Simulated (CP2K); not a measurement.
# Near-edge X-ray absorption of propionitrile by TDDFT

Aim: the absorption lines of gas-phase propionitrile (C K and N K edges), atom by atom, and how they depend on functional, basis and the core-level correction.

Program: CP2K 2026.2. Level of theory: linear-response TDDFT with core-valence separation, all-electron GAPW. Results are calculated unless marked as measured.

Most raw output is cut from this account.

## (1) The starting structure

Bond lengths: C1–C2 1.519 Å, C2–C3 1.468 Å, C3–N4 1.160 Å, C1–H5 1.095 Å, C1–H6 1.096 Å, C1–H7 1.095 Å, C2–H8 1.096 Å, C2–H9 1.096 Å. Angles: C1–C2–C3 111.2°, C1–C2–H8 109.4°, C1–C2–H9 109.4°, C3–C2–H8 109.8°, C3–C2–H9 109.8°, H8–C2–H9 107.2°, C2–C1–H5 110.3°, C2–C1–H6 111.2°, C2–C1–H7 111.2°, H5–C1–H6 108.1°, H5–C1–H7 108.1°, H6–C1–H7 107.8°, C2–C3–N4 179.9°.

## (2) Relaxing the start structure

The start structure is a rough guess, built from the bonding pattern.

The input, run.inp:

```
&GLOBAL
  PROJECT mol
  RUN_TYPE GEO_OPT
  PRINT_LEVEL LOW
  PREFERRED_DIAG_LIBRARY SCALAPACK
&END GLOBAL
&MOTION
  &GEO_OPT
    OPTIMIZER BFGS
    MAX_ITER 60
    MAX_FORCE 6.0E-4
    MAX_DR 6.0E-3
    RMS_DR 3.0E-3
  &END GEO_OPT
&END MOTION
&FORCE_EVAL
  &DFT
    BASIS_SET_FILE_NAME BASIS_MOLOPT_UZH
    POTENTIAL_FILE_NAME POTENTIAL_UZH
    CHARGE 0
    &MGRID
      CUTOFF 320
      REL_CUTOFF 40
    &END MGRID
    &SCF
      EPS_SCF 1.0E-6
      MAX_SCF 60
    &END SCF
    &XC
      &XC_FUNCTIONAL PBE
      &END XC_FUNCTIONAL
    &END XC
  &END DFT
  &SUBSYS
    &CELL
      ABC 12 12 12
      PERIODIC XYZ
    &END CELL
    &TOPOLOGY
      &CENTER_COORDINATES
      &END CENTER_COORDINATES
    &END TOPOLOGY
    &COORD
      C    -0.955500    0.316800    0.008100
      C     0.329500   -0.400300   -0.368900
      C     1.426500   -0.037100    0.536000
      N     2.295200    0.248700    1.250300
      H    -1.762800    0.035400   -0.675500
      H    -1.267200    0.061000    1.026700
      H    -0.831000    1.404000   -0.041200
      H     0.165400   -1.483000   -0.336100
      H     0.599800   -0.145500   -1.399500
    &END COORD
    &KIND C
      BASIS_SET TZV2P-MOLOPT-PBE-GTH-q4
      POTENTIAL GTH-PBE-q4
    &END KIND
    &KIND N
      BASIS_SET TZV2P-MOLOPT-PBE-GTH-q5
      POTENTIAL GTH-PBE-q5
    &END KIND
    &KIND H
      BASIS_SET TZV2P-MOLOPT-PBE-GTH-q1
      POTENTIAL GTH-PBE-q1
    &END KIND
  &END SUBSYS
&END FORCE_EVAL
```

On the command line:

```console
$ OMP_NUM_THREADS=2 cp2k.psmp -i run.inp -o run.out
```

Elapsed: 3.3 min, on 2 threads of Arm Neoverse V1, shared host; peak memory 1 GiB; 5.5 min of CPU time.

The optimisation converged. Bond lengths (Å): C1–C2 1.538, C2–C3 1.462, C3–N4 1.165, C–H 1.097 to 1.100.

## (3) C K edge, PBEh(45%), aug-cc-pVDZ

One atom of each bonding pattern is excited: C1 (bonded to C and 3 H), C2 (bonded to 2 C and 2 H) and C3 (bonded to C and N).

The input, run.inp:

```
&GLOBAL
  PROJECT mol
  RUN_TYPE ENERGY
  PRINT_LEVEL LOW
  PREFERRED_DIAG_LIBRARY SCALAPACK
&END GLOBAL
&FORCE_EVAL
  &DFT
    BASIS_SET_FILE_NAME EMSL_BASIS_SETS
    POTENTIAL_FILE_NAME POTENTIAL
    AUTO_BASIS RI_XAS MEDIUM
    CHARGE 0
    &MGRID
      CUTOFF 300
      REL_CUTOFF 50
      NGRIDS 5
    &END MGRID
    &QS
      METHOD GAPW
    &END QS
    &POISSON
      PERIODIC NONE
      PSOLVER WAVELET
    &END POISSON
    &SCF
      SCF_GUESS ATOMIC
      EPS_SCF 1.0E-07
      MAX_SCF 60
    &END SCF
    &XC
      &XC_FUNCTIONAL
        &HYB_GGA_XC_PBEH
          _BETA 0.45
        &END HYB_GGA_XC_PBEH
      &END XC_FUNCTIONAL
      &HF
        FRACTION 0.45
        &MEMORY
          MAX_MEMORY 3600
        &END MEMORY
      &END HF
    &END XC
    &XAS_TDP
      &DONOR_STATES
        DEFINE_EXCITED BY_INDEX
        ATOM_LIST 1 2 3
        STATE_TYPES 1s 1s 1s
        N_SEARCH 4
        LOCALIZE
      &END DONOR_STATES
      TAMM_DANCOFF T
      N_EXCITED 30
      GRID C 150 200
      &KERNEL
        RI_REGION 3
        &XC_FUNCTIONAL
          &HYB_GGA_XC_PBEH
            _BETA 0.45
          &END HYB_GGA_XC_PBEH
        &END XC_FUNCTIONAL
        &EXACT_EXCHANGE
          FRACTION 0.45
        &END EXACT_EXCHANGE
      &END KERNEL
    &END XAS_TDP
    &LOCALIZE
    &END LOCALIZE
  &END DFT
  &SUBSYS
    &CELL
      ABC 13 13 13
      PERIODIC NONE
    &END CELL
    &TOPOLOGY
      &CENTER_COORDINATES
      &END CENTER_COORDINATES
    &END TOPOLOGY
    &COORD
      C    -0.979394    0.320546    0.006707
      C     0.332011   -0.395639   -0.357543
      C     1.437581   -0.037636    0.529202
      N     2.308737    0.261803    1.241693
      H    -1.774309    0.017928   -0.686233
      H    -1.294602    0.066652    1.025936
      H    -0.862192    1.409089   -0.053882
      H     0.200056   -1.487454   -0.317411
      H     0.632113   -0.155289   -1.388469
    &END COORD
    &KIND C
      BASIS_SET aug-cc-pVDZ
      POTENTIAL ALL
    &END KIND
    &KIND N
      BASIS_SET aug-cc-pVDZ
      POTENTIAL ALL
    &END KIND
    &KIND H
      BASIS_SET aug-cc-pVDZ
      POTENTIAL ALL
    &END KIND
  &END SUBSYS
&END FORCE_EVAL
```

Wall time 62 s (2 threads); peak memory 1.4 GiB.

137 basis functions. The leading line of an atom is its first one with 35 % of the strongest within 2.5 eV of its lowest line over the strength cut. The first lines with a strength over 0.0015, states within 0.01 eV together:

```
                      atom  energy (eV)  states  strength, one atom
  C1 (bonded to C and 3 H)       283.98       1              0.0036
                                 284.79       1              0.0238
                                 284.93       2              0.0314
                                 285.39       1              0.0033
                                 285.45       1              0.0157
                                 286.35       1              0.0022
                                 286.60       1              0.0018
C2 (bonded to 2 C and 2 H)       284.75       1              0.0082
                                 285.13       1              0.0150
                                 286.22       1              0.0086
                                 286.25       1              0.0106
                                 286.65       1              0.0039
                                 286.95       1              0.0196
                                 287.42       1              0.0044
    C3 (bonded to C and N)       282.55       1              0.0555
                                 282.58       1              0.0564
                                 286.13       1              0.0017
                                 287.16       1              0.0033
                                 287.21       1              0.0015
                                 287.31       1              0.0017
                                 287.68       1              0.0037
```

On this uncorrected scale the thresholds (GW2X ionisation energy less its shift, from the run below) lie at C1 286.5, C2 287.5 and C3 287.1 eV; lines above them are discretised continuum.

Broadened with Gaussians of full width 0.5 eV, alike atoms added (oscillator strength per eV; rows of zeros left out):

```
E (eV)    sum     C1     C2     C3
282.00  0.006  0.000  0.000  0.006
282.25  0.069  0.000  0.000  0.069
282.50  0.199  0.000  0.000  0.199
282.75  0.145  0.000  0.000  0.145
283.00  0.027  0.000  0.000  0.027
283.25  0.001  0.000  0.000  0.001
283.50  0.001  0.001  0.000  0.000
283.75  0.004  0.004  0.000  0.000
284.00  0.007  0.007  0.000  0.000
284.25  0.006  0.005  0.001  0.000
284.50  0.034  0.026  0.008  0.000
284.75  0.107  0.085  0.021  0.001
285.00  0.120  0.087  0.031  0.002
285.25  0.073  0.047  0.025  0.001
285.50  0.042  0.036  0.007  0.000
285.75  0.016  0.012  0.003  0.001
286.00  0.024  0.002  0.019  0.003
286.25  0.046  0.005  0.037  0.004
286.50  0.037  0.009  0.027  0.002
286.75  0.046  0.011  0.033  0.002
287.00  0.066  0.019  0.039  0.008
287.25  0.082  0.046  0.024  0.012
287.50  0.084  0.053  0.020  0.010
287.75  0.053  0.023  0.021  0.009
288.00  0.067  0.008  0.053  0.007
288.25  0.096  0.004  0.084  0.008
288.50  0.061  0.006  0.045  0.009
288.75  0.037  0.008  0.023  0.007
289.00  0.036  0.012  0.017  0.007
289.25  0.043  0.025  0.011  0.007
289.50  0.036  0.020  0.012  0.004
289.75  0.026  0.008  0.015  0.003
290.00  0.030  0.002  0.024  0.004
290.25  0.036  0.001  0.030  0.005
290.50  0.028  0.002  0.018  0.008
290.75  0.020  0.001  0.010  0.009
291.00  0.015  0.000  0.006  0.009
291.25  0.008  0.001  0.003  0.004
291.50  0.009  0.005  0.003  0.002
291.75  0.016  0.009  0.005  0.002
292.00  0.018  0.007  0.007  0.004
292.25  0.021  0.007  0.011  0.003
292.50  0.022  0.008  0.010  0.004
292.75  0.033  0.008  0.011  0.015
```

## (4) GW2X correction, C K edge

Changed: GW2X switched on. The orbitals of the earlier run with this functional and basis are copied in, so most of the SCF is skipped.

run.inp, as its differences from that of step 3:

```diff
@@ -25,3 +25,3 @@
     &SCF
-      SCF_GUESS ATOMIC
+      SCF_GUESS RESTART
       EPS_SCF 1.0E-07
@@ -64,2 +64,4 @@
       &END KERNEL
+      &GW2X
+      &END GW2X
     &END XAS_TDP
```

Run time: 23 s. Hardware: 2 threads; peak memory 1.4 GiB.

The closing ENERGY line (-170.972 Ha) differs from the SCF total energy (-171.892 Ha); it is printed after the GW2X step and isn't used here.

Against PBEh(45%) in aug-cc-pVDZ, the leading lines move by +6.40 eV (C1, to 291.19), +6.26 eV (C2, to 291.01) and +6.69 eV (C3, to 289.24).

```
atom  GW2X shift (eV)  core ionisation energy (eV)  leading line (eV)  term value (eV)
  C1             6.40                       292.86             291.19             1.67
  C2             6.26                       293.72             291.01             2.71
  C3             6.69                       293.84             289.24             4.60
```

## (5) N K edge, PBEh(45%), aug-cc-pVDZ

One atom of each bonding pattern is excited: N4 (bonded to C).

run.inp, as its differences from that of step 4:

```diff
@@ -45,4 +45,4 @@
         DEFINE_EXCITED BY_INDEX
-        ATOM_LIST 1 2 3
-        STATE_TYPES 1s 1s 1s
+        ATOM_LIST 4
+        STATE_TYPES 1s
         N_SEARCH 4
@@ -52,3 +52,3 @@
       N_EXCITED 30
-      GRID C 150 200
+      GRID N 150 200
       &KERNEL
@@ -64,4 +64,2 @@
       &END KERNEL
-      &GW2X
-      &END GW2X
     &END XAS_TDP
```

Wall time 14 s (2 threads); peak memory 1.4 GiB; 22 s of CPU time.

137 basis functions. The leading line of an atom is its first one with 35 % of the strongest within 2.5 eV of its lowest line over the strength cut. The first lines with a strength over 0.0015, states within 0.01 eV together:

```
            atom  energy (eV)  states  strength, one atom
N4 (bonded to C)       395.73       1              0.0543
                       395.81       1              0.0542
                       400.72       1              0.0024
                       401.50       1              0.0057
                       402.14       1              0.0023
                       402.92       1              0.0018
                       403.08       1              0.0027
```

On this uncorrected scale the thresholds (GW2X ionisation energy less its shift, from the run below) lie at N4 400.6 eV; lines above them are discretised continuum.

Broadened with Gaussians of full width 0.5 eV, alike atoms added (oscillator strength per eV; rows of zeros left out):

```
E (eV)    sum
395.25  0.012
395.50  0.094
395.75  0.198
396.00  0.112
396.25  0.017
396.50  0.001
398.75  0.001
399.00  0.001
399.50  0.001
399.75  0.002
400.00  0.002
400.25  0.001
400.50  0.003
400.75  0.006
401.00  0.006
401.25  0.009
401.50  0.012
401.75  0.006
402.00  0.004
402.25  0.005
402.50  0.004
402.75  0.005
403.00  0.008
403.25  0.006
403.50  0.006
403.75  0.014
404.00  0.018
404.25  0.014
404.50  0.010
404.75  0.008
405.00  0.004
405.25  0.001
405.50  0.003
405.75  0.006
406.00  0.005
406.25  0.004
406.50  0.004
406.75  0.006
```

## (6) GW2X correction, N K edge

Changed: GW2X switched on. The orbitals of the earlier run with this functional and basis are copied in, so most of the SCF is skipped.

run.inp, as its differences from that of step 5:

```diff
@@ -64,2 +64,4 @@
       &END KERNEL
+      &GW2X
+      &END GW2X
     &END XAS_TDP
```

Run time: 15 s. Hardware: 2 threads; peak memory 1.4 GiB; 24 s of CPU time.

The closing ENERGY line (-170.972 Ha) differs from the SCF total energy (-171.892 Ha); it is printed after the GW2X step and isn't used here.

Against PBEh(45%) in aug-cc-pVDZ, the leading line moves by +5.53 eV, to 401.26 eV.

```
atom  GW2X shift (eV)  core ionisation energy (eV)  leading line (eV)  term value (eV)
  N4             5.53                       406.09             401.26             4.83
```

## (7) Another functional, N K edge

Changed: functional from PBEh(45%) to PBE0.

run.inp, as its differences from that of step 5:

```diff
@@ -25,3 +25,3 @@
     &SCF
-      SCF_GUESS RESTART
+      SCF_GUESS ATOMIC
       EPS_SCF 1.0E-07
@@ -32,3 +32,2 @@
         &HYB_GGA_XC_PBEH
-          _BETA 0.45
         &END HYB_GGA_XC_PBEH
@@ -36,3 +35,3 @@
       &HF
-        FRACTION 0.45
+        FRACTION 0.25
         &MEMORY
@@ -57,3 +56,2 @@
           &HYB_GGA_XC_PBEH
-            _BETA 0.45
           &END HYB_GGA_XC_PBEH
@@ -61,3 +59,3 @@
         &EXACT_EXCHANGE
-          FRACTION 0.45
+          FRACTION 0.25
         &END EXACT_EXCHANGE
```

It took 50 s on 2 threads; peak memory 1.4 GiB; 83 s of CPU time.

Against PBEh(45%) in aug-cc-pVDZ, the leading line moves by -6.47 eV, to 389.26 eV; the strength of N4's goes from 0.0543 to 0.0429.

## (8) Another basis, C K edge

Changed: basis from aug-cc-pVDZ to pc-2.

run.inp, as its differences from that of step 3:

```diff
@@ -89,3 +89,3 @@
     &KIND C
-      BASIS_SET aug-cc-pVDZ
+      BASIS_SET pc-2
       POTENTIAL ALL
@@ -93,3 +93,3 @@
     &KIND N
-      BASIS_SET aug-cc-pVDZ
+      BASIS_SET pc-2
       POTENTIAL ALL
@@ -97,3 +97,3 @@
     &KIND H
-      BASIS_SET aug-cc-pVDZ
+      BASIS_SET pc-2
       POTENTIAL ALL
```

Elapsed: 73 s, on 2 threads; peak memory 1.9 GiB.

Against PBEh(45%) in aug-cc-pVDZ, the leading lines move by -0.16 eV (C1, to 284.63) and -0.36 eV (C3, to 282.19); the strength of C1's goes from 0.0238 to 0.0286. For C2 the rule picks another line of the list in the two runs, so no shift is given. The next line of C1 over the strength cut lies 0.28 eV higher, against 0.14.

```
                      atom  energy (eV)  states  strength, one atom
  C1 (bonded to C and 3 H)       283.94       1              0.0038
                                 284.63       1              0.0286
                                 284.91       1              0.0327
                                 284.93       1              0.0274
C2 (bonded to 2 C and 2 H)       284.61       1              0.0096
                                 284.88       1              0.0153
                                 286.21       1              0.0191
                                 286.44       1              0.0310
    C3 (bonded to C and N)       282.19       1              0.0581
                                 282.22       1              0.0590
                                 286.63       1              0.0031
                                 287.08       1              0.0041
```

## (9) Another basis, N K edge

Changed: basis from aug-cc-pVDZ to 6-31G*.

run.inp, as its differences from that of step 5:

```diff
@@ -25,3 +25,3 @@
     &SCF
-      SCF_GUESS RESTART
+      SCF_GUESS ATOMIC
       EPS_SCF 1.0E-07
@@ -89,3 +89,3 @@
     &KIND C
-      BASIS_SET aug-cc-pVDZ
+      BASIS_SET 6-31G*
       POTENTIAL ALL
@@ -93,3 +93,3 @@
     &KIND N
-      BASIS_SET aug-cc-pVDZ
+      BASIS_SET 6-31G*
       POTENTIAL ALL
@@ -97,3 +97,3 @@
     &KIND H
-      BASIS_SET aug-cc-pVDZ
+      BASIS_SET 6-31G*
       POTENTIAL ALL
```

The job ended after 36 s (2 threads; peak memory 1.1 GiB; 54 s of CPU time).

Against PBEh(45%) in aug-cc-pVDZ, the leading line moves by +0.06 eV, to 395.79 eV.

```
            atom  energy (eV)  states  strength, one atom
N4 (bonded to C)       395.79       1              0.0536
                       395.88       1              0.0535
                       401.20       1              0.0080
                       403.14       1              0.0061
```

## (10) The C K edge level by level

```
           level  exact exchange (%)  C1 (eV)  C2 (eV)  C3 (eV)
       PBEh(45%)                  45  284.79*   284.75   282.55
PBEh(45%) + GW2X                  45  291.19*   291.01   289.24
```

Leading lines; a star marks one with a weaker line over the strength cut below it.

## (11) The N K edge level by level

```
           level  exact exchange (%)  N4 (eV)
            PBE0                  25   389.26
       PBEh(45%)                  45   395.73
PBEh(45%) + GW2X                  45   401.26
```

Leading lines.

## (12) Outcome

| Item | Value |
| --- | --- |
| C 1s ionisation energy, PBEh(45%) + GW2X | C1 292.86, C2 293.72 and C3 293.84 eV |
| N 1s ionisation energy, PBEh(45%) + GW2X | N4 406.09 eV |
| C K edge, leading lines, PBEh(45%) + GW2X | C1 291.19 eV, C2 291.01 eV and C3 289.24 eV |
| N K edge, leading lines, PBEh(45%) + GW2X | N4 401.26 eV |

What this shows: At PBEh(45%) + GW2X the leading lines run from C3 (bonded to C and N) to C1 (bonded to C and 3 H) over 1.95 eV. At the N K edge the leading line of N4 moves from 389.3 eV (PBE0) to 395.7 eV (PBEh(45%)); with GW2X it lies at 401.3 eV (PBEh(45%)). Not shown: BHandHLYP at the C K edge, which gave a spurious low root or one that runs against the share of exact exchange. Lines are vertical, at one geometry, with no vibrational structure. GW2X ionisation energies and lines can be off by 1 to 2 eV either way, and a good line position may hide errors that cancel. These values hold no scalar relativity, about 0.1 eV for C 1s. Rydberg lines, and the discretised continuum above threshold, depend on the basis and the box.

[Logs are printed without paths, hosts, clocks, repeated set-up lines and the standing remarks that a program may print on its own settings, such as how far it seeks lower states.]

[Hosts, paths, dates, database ids (printed as entryN), source tags and the programs' standing remarks are cut or masked in the printed files.]
